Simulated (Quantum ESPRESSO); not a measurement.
# CuS (F-43m): the S K absorption edge, part 2 of 3

Aim: the near-edge shape at the S K edge of CuS (F-43m), and what the core hole does to it.

Quantum ESPRESSO 7.5; X-ray absorption near-edge structure, plane-wave PAW PBEsol, one-electron final states by a Lanczos continued fraction.

So far. Step 2 (Ground state of the crystal): The mesh shows no gap, so the system is treated as a metal and the core electron is put at the Fermi level (neutral cell). Step 3 (Spectrum without a core hole, S atom 2): Main maxima below 24 eV (height): 0.4 eV (1.66), 7.1 eV (1.76), 8.6 eV (1.62), 9.8 eV (1.78), 18.7 eV (1.50) and 21.0 eV (1.38). A K edge sees empty p states on the absorber.

### 6. The atom with a core hole

Level of this step: all-electron atom with a core hole and its PAW potential, PBEsol, scalar-relativistic (Quantum ESPRESSO).

The frozen core must hold the hole, so the absorber gets a data set of its own.

The input, S.pbesol-nl-kjpaw-1sch.ld1.in:

```
&input
   title='S', zed=16., rel=1, iswitch=3, dft='PBESOL',
   config='1s1 2s2 2p6 3s2 3p5 3d-1'
/
&inputp
   file_pseudopw='S.pbesol-nl-kjpaw-1sch.UPF', author='',
   lpaw=.true.,
   pseudotype=3,
   lloc=2,
   which_augfun='PSQ',
   rmatch_augfun_nc=.true.,
   nlcc=.true.,
   new_core_ps=.true.,
   rcore=1.5,
   tm=.true.,
   zval=7,
   lgipaw_reconstruction=.true., use_paw_as_gipaw=.true.
/
5
3S  1  0  2.00  0.00  1.50  1.70  0.0
3S  1  0  0.00  6.00  1.50  1.70  0.0
3P  2  1  5.00  0.00  1.50  1.70  0.0
3P  2  1  0.00  3.00  1.50  1.70  0.0
3D  3  2  0.00  1.50  1.60  1.60  0.0
```

Command:

```
ld1.x < S.pbesol-nl-kjpaw-1sch.ld1.in > S.pbesol-nl-kjpaw-1sch.ld1.out
```

Log:

```text
     [... banner and references ...]
PAW data will be used for GIPAW calculation
     --------------------------- All-electron run ----------------------------

     S
     scalar relativistic calculation

     atomic number is 16.00
     dft =PBESOL   lsd =0 sic =0 latt =0  beta=0.20 tr2=1.0E-14
     Exchange-correlation= PBESOL
                           (   1   4  10   8   0   0   0)
     mesh =1151 r(mesh) =  99.72449 a.u. xmin = -7.00 dx = 0.01250
     1 Ry =  13.60569312 eV, c = 137.03599908

     n l     nl                  e(Ry)          e(Ha)          e(eV)
     1 0     1S 1( 1.00)      -188.6036       -94.3018     -2566.0827
     2 0     2S 1( 2.00)       -17.7935        -8.8968      -242.0934
     2 1     2P 1( 6.00)       -14.1037        -7.0518      -191.8906
[...]
final scf error:  3.3E-15 reached in  33 iterations

     Etot =    -614.810797 Ry,    -307.405399 Ha,   -8364.927035 eV

     Ekin =     616.341906 Ry,     308.170953 Ha,    8385.758831 eV
     Encl =   -1502.188738 Ry,    -751.094369 Ha,  -20438.318980 eV
     Eh   =     312.673093 Ry,     156.336546 Ha,    4254.134147 eV
     Exc  =     -41.637058 Ry,     -20.818529 Ha,    -566.501032 eV

     normalization and overlap integrals

     s(1S/1S) =  1.000000  <r> =   0.0952  <r2> =    0.0122  r(max) =   0.0625
     s(1S/2S) = -0.001140
     s(1S/3S) = -0.000360
     s(2S/2S) =  1.000000  <r> =   0.4562  <r2> =    0.2472  r(max) =   0.3734
     s(2S/3S) = -0.000194
     s(2P/2P) =  1.000000  <r> =   0.4088  <r2> =    0.2080  r(max) =   0.3019
     s(2P/3P) = -0.000143
     s(3S/3S) =  1.000000  <r> =   1.5701  <r2> =    2.8710  r(max) =   1.3033
     s(3P/3P) =  1.000000  <r> =   1.8378  <r2> =    4.0706  r(max) =   1.4225

[...]
final scf error:  3.3E-15 reached in  33 iterations

     Etot =    -614.810797 Ry,    -307.405399 Ha,   -8364.927035 eV

     Ekin =     616.341906 Ry,     308.170953 Ha,    8385.758831 eV
     Encl =   -1502.188738 Ry,    -751.094369 Ha,  -20438.318980 eV
     Eh   =     312.673093 Ry,     156.336546 Ha,    4254.134147 eV
     Exc  =     -41.637058 Ry,     -20.818529 Ha,    -566.501032 eV

     normalization and overlap integrals

     s(1S/1S) =  1.000000  <r> =   0.0952  <r2> =    0.0122  r(max) =   0.0625
     s(1S/2S) = -0.001140
     s(1S/3S) = -0.000360
     s(2S/2S) =  1.000000  <r> =   0.4562  <r2> =    0.2472  r(max) =   0.3734
     s(2S/3S) = -0.000194
     s(2P/2P) =  1.000000  <r> =   0.4088  <r2> =    0.2080  r(max) =   0.3019
     s(2P/3P) = -0.000143
     s(3S/3S) =  1.000000  <r> =   1.5701  <r2> =    2.8710  r(max) =   1.3033
     s(3P/3P) =  1.000000  <r> =   1.8378  <r2> =    4.0706  r(max) =   1.4225

     ------------------------ End of All-electron run ------------------------

     ---------------------- Testing the pseudopotential ----------------------

     S
     scalar relativistic calculation

     atomic number is 16.00   valence charge is  7.00
     dft = SLA  PW   PSX  PSC   lsd =0 sic =0 latt =0  beta=0.20 tr2=1.0E-14
     mesh =1151 r(mesh) =  99.72449 xmin = -7.00 dx = 0.01250

     n l     nl             e AE (Ry)        e PS (Ry)    De AE-PS (Ry)
     1 0     3S   1( 2.00)       -1.44684       -1.44684        0.00001
     2 1     3P   1( 5.00)       -0.63745       -0.63746        0.00000

     eps = 9.9E-15  iter = 34

     Etot =    -614.810797 Ry,    -307.405399 Ha,   -8364.927035 eV
     Etotps =   -64.585823 Ry,     -32.292912 Ha,    -878.734889 eV

     Ekin =      37.616443 Ry,      18.808221 Ha,     511.797775 eV
     Encl =     -85.873735 Ry,     -42.936867 Ha,   -1168.371683 eV
     Ehrt =      25.308523 Ry,      12.654262 Ha,     344.339998 eV
     Ecxc =     -41.637054 Ry,     -20.818527 Ha,    -566.500979 eV
     (Ecc =      -0.183860 Ry,      -0.091930 Ha,      -2.501540 eV)

     ---------------------- End of pseudopotential test ----------------------
```

It took 0.88 s on 1 MPI rank of AMD EPYC 9R45, shared host; peak memory 0.13 GiB.

Removing the core electron and adding it to the valence shell costs the free atom 2476.3 eV.

### 7. Supercell with XCH, S atom 2

The holes are 6.3 Å apart. The excited electron is kept in the cell, where it fills the lowest empty states and screens the hole.

The input, scf.in:

```
&control
   calculation='scf', prefix='x', pseudo_dir='../pp', outdir='tmp', tprnfor=.true.
/
&system
   ibrav=0, nat=12, ntyp=3, nbnd=64
   ecutwfc=45, ecutrho=260
   occupations='smearing', smearing='mv', degauss=0.015
/
&electrons
   conv_thr=1.2e-07, electron_maxstep=120
   mixing_beta=0.5
/
ATOMIC_SPECIES
Cu 1.0 Cu.pbesol-dn-kjpaw.UPF
S0 1.0 S.pbesol-nl-kjpaw-1sch.UPF
S 1.0 S.pbesol-nl-kjpaw.UPF
CELL_PARAMETERS angstrom
  -2.58003011 -2.58003011 -5.16006023
  -2.58003011 -2.58003011 5.16006023
  -5.16006023 2.58003011 -2.58003011
ATOMIC_POSITIONS crystal
Cu   0.87500000 0.62500000 0.00000000
Cu   0.20833333 0.62500000 0.33333333
Cu   0.37500000 0.12500000 0.00000000
Cu   0.54166667 0.62500000 0.66666667
Cu   0.70833333 0.12500000 0.33333333
Cu   0.04166667 0.12500000 0.66666667
S0   0.00000000 0.00000000 0.00000000
S    0.33333333 0.00000000 0.33333333
S    0.50000000 0.50000000 0.00000000
S    0.66666667 0.00000000 0.66666667
S    0.83333333 0.50000000 0.33333333
S    0.16666667 0.50000000 0.66666667
K_POINTS automatic
5 4 5 0 0 0
```

Command:

```
OMP_NUM_THREADS=1 mpirun --oversubscribe --bind-to none -np 4 pw.x -nk 4 -in scf.in > scf.out
```

Log:

```text
     [... banner and references ...]
[banner, memory and clock lines left out]
using ibrav=0 with symmetry is DISCOURAGED, use correct ibrav instead

     G-vector sticks info

     bravais-lattice index     =            0
     lattice parameter (alat)  =      11.9426  a.u.
     unit-cell volume          =    1390.7599 (a.u.)^3
     number of atoms/cell      =           12
     number of atomic types    =            3
     number of electrons       =       103.00
     number of Kohn-Sham states=           64
     kinetic-energy cutoff     =      45.0000  Ry
     charge density cutoff     =     260.0000  Ry
     scf convergence threshold =      1.2E-07
     mixing beta               =       0.5000
     number of iterations used =            8  plain     mixing
     Exchange-correlation= SLA  PW   PSX  PSC
                           (   1   4  10   8   0   0   0)

     celldm(1)=  11.942610  celldm(2)=   0.000000  celldm(3)=   0.000000
     celldm(4)=   0.000000  celldm(5)=   0.000000  celldm(6)=   0.000000

     crystal axes: (cart. coord. in units of alat)
               a(1) = (  -0.408248  -0.408248  -0.816497 )
               a(2) = (  -0.408248  -0.408248   0.816497 )
               a(3) = (  -0.816497   0.408248  -0.408248 )

     reciprocal axes: (cart. coord. in units 2 pi/alat)
               b(1) = ( -0.204124 -1.020621 -0.612372 )
               b(2) = ( -0.612372 -0.612372  0.612372 )
               b(3) = ( -0.816497  0.816497  0.000000 )

     PseudoPot. #1 for Cu:     Pseudo is Projector augmented-wave + core cor, Zval = 11.0

     ../pp/S.pbesol-nl-kjpaw-1sch.UPF
     Pseudo is Projector augmented-wave + core cor, Zval =  7.0
[...]
iteration # 12     ecut=    45.00 Ry     beta= 0.50
     Davidson diagonalization with overlap
     ethr =  2.57E-10,  avg # of iterations =  2.3

     End of self-consistent calculation

          k =-0.0000 0.0000 0.0000 (  7149 PWs)   bands (ev):

    -8.9315  -6.5562  -5.6301  -5.4322  -5.4197  -5.3942   0.6269   0.8255
     0.9432   1.7380   2.0010   2.1046   2.4021   2.4369   2.4948   2.6086
     2.6927   2.7952   2.9177   2.9852   2.9898   3.1845   3.2247   3.2942
[...]
6.5181   7.0121   7.0372   8.1557   8.1663   8.1852  10.0810  11.4719
    12.2112  12.3629  13.1540  13.3292  13.6936  13.7186  14.1612  14.1649

     [... bands of 32 further k-points ...]

     the Fermi energy is     7.0696 ev

!    total energy              =   -1652.42009730 Ry
     total all-electron energy =    -24444.613707 Ry
     estimated scf accuracy    <       0.00000004 Ry
     smearing contrib. (-TS)   =       0.00117580 Ry
     internal energy E=F+TS    =   -1652.42127310 Ry

     The total energy is F=E-TS. E is the sum of the following terms:
     one-electron contribution =    -326.56313220 Ry
     hartree contribution      =     271.59817563 Ry
     xc contribution           =    -296.03029339 Ry
     ewald contribution        =    -515.76164790 Ry
     one-center paw contrib.   =    -785.66437525 Ry

     convergence has been achieved in  12 iterations

     Forces acting on atoms (cartesian axes, Ry/au):

     atom    1 type  1   force =     0.01866100    0.01866100   -0.01685009
     atom    2 type  1   force =    -0.00100488    0.00021349   -0.00045885
     atom    3 type  1   force =    -0.01933060   -0.01933060   -0.01846026
[...]
atom   11 type  3   force =     0.00192445   -0.00088291   -0.00050657
     atom   12 type  3   force =    -0.00088291    0.00192445   -0.00050657

     Total force =     0.064828     Total SCF correction =     0.000502

     XML data file, charge density, pseudopotentials, collected wavefunctions
```

It took 58 s on 4 MPI ranks; peak memory 0.29 GiB; 3.8 min of CPU time.

Energy with the hole: -332585.913 eV, cores included.

### 8. Spectrum with XCH, S atom 2

The Lanczos recursion gives the spectrum without computing empty bands; each polarisation needs a run of its own on the full k mesh. xe0 is set between filled and empty states, and states below it are cut, here at the Fermi level, which holds the excited electron. The file of filecore holds the core orbital, taken from the hole-free data set.

The input, xspectra.in:

```
&input_xspectra
   calculation='xanes_dipole', edge='K'
   prefix='x', outdir='tmp', xiabs=2, xe0=7.0696
   xonly_plot=.false., x_save_file='xanes.sav'
   xniter=3000, xcheck_conv=20, xerror=0.005
   xcoordcrys=.false., xepsilon(1)=1, xepsilon(2)=0, xepsilon(3)=0
/
&plot
   xnepoint=413, xemin=-10, xemax=45, terminator=.true., cut_occ_states=.true.
   xgamma=0.4
/
&pseudos
   filecore='../S.wfc'
/
&cut_occ
   cut_desmooth=0.1, cut_stepl=0.05, cut_stepu=0.05, cut_ierror=1e-5
/
6 5 6 0 0 0
```

xspectra_1.in, as its differences from xspectra.in of step 8:

```diff
@@ -5,3 +5,3 @@
    xniter=3000, xcheck_conv=20, xerror=0.005
-   xcoordcrys=.false., xepsilon(1)=1, xepsilon(2)=0, xepsilon(3)=0
+   xcoordcrys=.false., xepsilon(1)=0, xepsilon(2)=0, xepsilon(3)=1
 /
```

Command:

```
OMP_NUM_THREADS=1 mpirun --oversubscribe --bind-to none -np 4 xspectra.x -nk 4 -in xspectra.in > xspectra.out
```

Log:

```text
     [... banner and references ...]
Reading input_file

     calculation: xanes_dipole

     xepsilon  [cartesian coordinates]:   1.000000   0.000000   0.000000

     xonly_plot: FALSE
        => complete calculation: Lanczos + spectrum plot

     filecore (core-wavefunction file): ../S.wfc

     main plot parameters:
        cut_occ_states: TRUE
        gamma_mode:  constant
        -> using xgamma [eV]:  0.40
        xemin [eV]: -10.00
        xemax [eV]:  45.00
        xnepoint:  413
        xe0 [eV]:   7.069600 (energy zero read in input file)

     WARNING: variable ef_r is obsolete

                      Reading SCF save directory: x.save

     tmp/x.save/

     Exchange-correlation= PBESOL
                           (   1   4  10   8   0   0   0)

     G-vector sticks info

                           Getting the Fermi energy

     From SCF save directory:
        ehomo [eV]:    7.4331 (highest occupied level)
        elumo [eV]:    7.4388 (lowest occupied level)
        ef    [eV]:    7.4331

     -> ef (in eV) will be written in x_save_file

                           Energy zero of the spectrum

     -> ef will NOT be used as energy zero of the spectrum
       (because xe0 read in input file)

     G-vector sticks info

     bravais-lattice index     =            0
     lattice parameter (alat)  =      11.9426  a.u.
     unit-cell volume          =    1390.7599 (a.u.)^3
     number of atoms/cell      =           12
     number of atomic types    =            3
     number of electrons       =       103.00
     number of Kohn-Sham states=           64
     kinetic-energy cutoff     =      45.0000  Ry
     charge density cutoff     =     260.0000  Ry
     Exchange-correlation= PBESOL
                           (   1   4  10   8   0   0   0)

     celldm(1)=  11.942610  celldm(2)=   0.000000  celldm(3)=   0.000000
     celldm(4)=   0.000000  celldm(5)=   0.000000  celldm(6)=   0.000000

     crystal axes: (cart. coord. in units of alat)
               a(1) = (  -0.408248  -0.408248  -0.816497 )
               a(2) = (  -0.408248  -0.408248   0.816497 )
               a(3) = (  -0.816497   0.408248  -0.408248 )

     reciprocal axes: (cart. coord. in units 2 pi/alat)
               b(1) = ( -0.204124 -1.020621 -0.612372 )
               b(2) = ( -0.612372 -0.612372  0.612372 )
               b(3) = ( -0.816497  0.816497  0.000000 )

     PseudoPot. #1 for Cu:     Pseudo is Projector augmented-wave + core cor, Zval = 11.0

     ../pp/S.pbesol-nl-kjpaw-1sch.UPF
     Pseudo is Projector augmented-wave + core cor, Zval =  7.0
     Shape of augmentation charge: PSQ
     Using radial grid of 1151 points,  4 beta functions with:
                l(1) =   0
                l(2) =   0
                l(3) =   1
                l(4) =   1
     Q(r) pseudized with 0 coefficients

     ../pp/S.pbesol-nl-kjpaw.UPF
     Pseudo is Projector augmented-wave + core cor, Zval =  6.0
     Shape of augmentation charge: PSQ
     Using radial grid of 1151 points,  4 beta functions with:
                l(1) =   0
                l(2) =   0
                l(3) =   1
                l(4) =   1
     Q(r) pseudized with 0 coefficients

     atomic species   valence    mass     pseudopotential
     Cu               11.00     1.00000     Cu( 1.00)
     S0                7.00     1.00000     S ( 1.00)
     S                 6.00     1.00000     S ( 1.00)

      2 Sym. Ops. (no inversion) found

   Cartesian axes

     site n.     atom                  positions (alat units)
         1        Cu     tau(   1) = (  -0.6123724  -0.6123724  -0.2041241  )
         2        Cu     tau(   2) = (  -0.6123724  -0.2041241   0.2041241  )
         3        Cu     tau(   3) = (  -0.2041241  -0.2041241  -0.2041241  )
         4        Cu     tau(   4) = (  -1.0206207  -0.2041241  -0.2041241  )
         5        Cu     tau(   5) = (  -0.6123724  -0.2041241  -0.6123724  )
         6        Cu     tau(   6) = (  -0.6123724   0.2041241  -0.2041241  )
[...]
9        S      tau(   9) = (  -0.4082483  -0.4082483   0.0000000  )
        10        S      tau(  10) = (  -0.8164966   0.0000000  -0.8164966  )
        11        S      tau(  11) = (  -0.8164966  -0.4082483  -0.4082483  )
        12        S      tau(  12) = (  -0.8164966   0.0000000  -0.0000000  )

     number of k points=   180  Marzari-Vanderbilt smearing, width (Ry)=  0.0150

     Number of k-points >= 100: set verbosity='high' to print them.

     Dense  grid:    98399 G-vectors     FFT dimensions: (  64,  64,  64)

     Smooth grid:    56717 G-vectors     FFT dimensions: (  54,  54,  54)

     The potential is recalculated from file :
     tmp/x.save/charge-density

     Starting wfcs are   78 atomic wfcs
     Checking if some PAW data can be deallocated...

               Reading core wavefunction file for the absorbing atom

     ../S.wfc successfully read

                              Attributing the PAW radii
                     for the absorbing atom [units: Bohr radius]

        PAW proj 1: r_paw(l= 0)= 2.55  (1.5*r_cut)
        PAW proj 2: r_paw(l= 0)= 2.55  (1.5*r_cut)
        PAW proj 3: r_paw(l= 1)= 2.55  (1.5*r_cut)
        PAW proj 4: r_paw(l= 1)= 2.55  (1.5*r_cut)

        NB: The calculation will not necessary use all these r_paw values.
            - For a edge in the electric-dipole approximation,
              only the r_paw(l=1) values are used.
            - For a K edge in the electric-quadrupole approximation,
              only the r_paw(l=2) values are used.

            - For a L2 or L3 edge in the electric-quadrupole approximation,

              all projectors (s, p and d) are used.

                          Starting XANES calculation
                     in the electric dipole approximation

     Method of calculation based on the Lanczos recursion algorithm
        - STEP 1: Construction of a kpoint-dependent Lanczos basis,
          in which the Hamiltonian is tridiagonal (each 'iter'
          corresponds to the calculation of one more Lanczos vector)
        - STEP 2: Calculation of the cross-section as a continued fraction
          averaged over the k-points.

     ... Begin STEP 1 ...

        Radial transition matrix element(s) used in the calculation of the
        initial vector of the Lanczos basis (|tilde{phi}_abs> normalized)
        | For PAW proj. (l=1) #1: radial matrix element =   0.019920229
        | For PAW proj. (l=1) #2: radial matrix element =   0.028227733

NB: the    45 k-point are not all listed below because npool=  4
        |-------------------------------------------------------------
        ! k-point #     1:  (-0.0000,  0.0000,  0.0000),  0.0111,   1
        |-------------------------------------------------------------
 okvan= T
        |   Norm of the initial Lanczos vector: 0.18787643E-01
        |   Estimated error at iter     20:   1.00575670
        |   Estimated error at iter     40:   0.37969349
        |   Estimated error at iter     60:   0.19288625
        |   Estimated error at iter     80:   0.15049386
        |   Estimated error at iter    100:   0.13177719
[...]
!   => CONVERGED at iter    420 with error=  0.00146946
        |-------------------------------------------------------------
        ! k-point #     2:  (-0.1361,  0.1361,  0.0000),  0.0111,   1
        |-------------------------------------------------------------
 okvan= T
        |   Norm of the initial Lanczos vector: 0.18786347E-01
[...]
!   => CONVERGED at iter    440 with error=  0.00357424
        |-------------------------------------------------------------
     [... 42 further k-points ...]
        ! k-point #    45:  (-0.5511, -0.1429,  0.1429),  0.0111,   1
        |-------------------------------------------------------------
 okvan= T
        |   Norm of the initial Lanczos vector: 0.18786363E-01
[...]
|   Estimated error at iter    300:   0.01653858
        |   Estimated error at iter    320:   0.01194152
        |   Estimated error at iter    340:   0.01227867
        !   => CONVERGED at iter    360 with error=  0.00412373

     Results of STEP 1 successfully written in x_save_file
     x_save_file name:
     ->  xanes.sav
     x_save_file version:  2

     ... End STEP 1 ...

     ... Begin STEP 2 ...

     The spectrum is calculated using the following parameters:
        xe0 [eV]:    7.0696
        the occupied states are elimintate from the spectrum
        xemin [eV]: -10.00
        xemax [eV]:  45.00
        xnepoint:  413
        constant broadening parameter [eV]:    0.400
        Core level energy [eV]:  -2472.
         (from electron binding energy of neutral atoms in X-ray data booklet)

     Cross-section successfully written in xanes.dat

     ... End STEP 2 ...

                                END JOB XSpectra
```

The job ended after 2.8 min (4 MPI ranks; peak memory 0.18 GiB).

The S K spectrum, S atom 2, excited-electron core hole (neutral cell) (energy from the energy zero of the input (xe0, at the border of filled and empty states); intensity scaled to a mean of 1 over the first 20 eV; the points at xe0, where the cut of filled states can leave a spike, are interpolated):

```
E (eV)  intensity
  -2.0       0.05
  -1.4       0.07
  -0.8       0.13
  -0.2       0.36
   0.4       0.64
   1.0       0.42
   1.6       0.17
   2.2       0.13
   2.8       0.14
   3.4       0.20
   4.0       0.37
   4.6       0.76
   5.2       1.36
   5.8       1.74
   6.4       1.92
   7.0       1.87
   7.6       1.51
   8.2       1.65
   8.8       1.55
   9.4       1.47
  10.0       1.22
  10.6       1.00
  11.2       0.95
  11.8       1.01
  12.4       1.01
  13.0       0.85
  13.6       0.69
  14.2       0.72
  14.8       0.74
  15.4       0.83
  16.0       1.09
  16.6       1.21
  17.2       1.24
  17.8       1.29
  18.4       1.31
  19.0       1.08
  19.6       1.03
  20.2       1.15
  20.8       1.05
  21.4       0.85
  22.0       0.77
  22.6       0.82
  23.2       0.80
  23.8       0.72
  24.4       0.65
  25.0       0.64
  25.6       0.78
  26.2       0.80
  26.8       0.85
  27.4       0.83
  28.0       0.82
  28.6       0.71
  29.2       0.60
  29.8       0.61
  30.4       0.80
  31.0       1.05
  31.6       1.34
```

Main maxima below 24 eV (height): 0.3 eV (0.65), 6.7 eV (1.99), 8.3 eV (1.65), 12.0 eV (1.05), 18.3 eV (1.31), 20.2 eV (1.15) and 22.8 eV (0.85). 

The total-energy difference is 2478.30 eV. One term is added: -16.94 eV, since the hole is spin-paired here and a spin-polarised one costs that much less in the free atom (computed apart). The photon energy is then 2461.36 eV. The functional leaves an error in such absolute values: in the free atom PBEsol prices this hole 4.4 eV below PBE (computed apart), and PBE is itself good to a few eV.

(Part 2 of 3 ends here.)

[Banner, clock and machine lines of the logs are left out without a mark of their own.]

[Logs are printed without paths, hosts, clocks, repeated set-up lines and the standing remarks that a program may print on its own settings, such as how far it seeks lower states.]

[Hosts, paths, dates, database ids (printed as entryN), source tags and the programs' standing remarks are cut or masked in the printed files.]

[Lists of maxima count a maximum above −3 eV only where it reaches 4 % of the highest in the window and stands out from its surroundings by 2 % of it (1.5 % where it reaches 55 %); shoulders and weaker maxima are passed over, and of the rest the first, up to two pre-edge ones and the few strongest are named.]
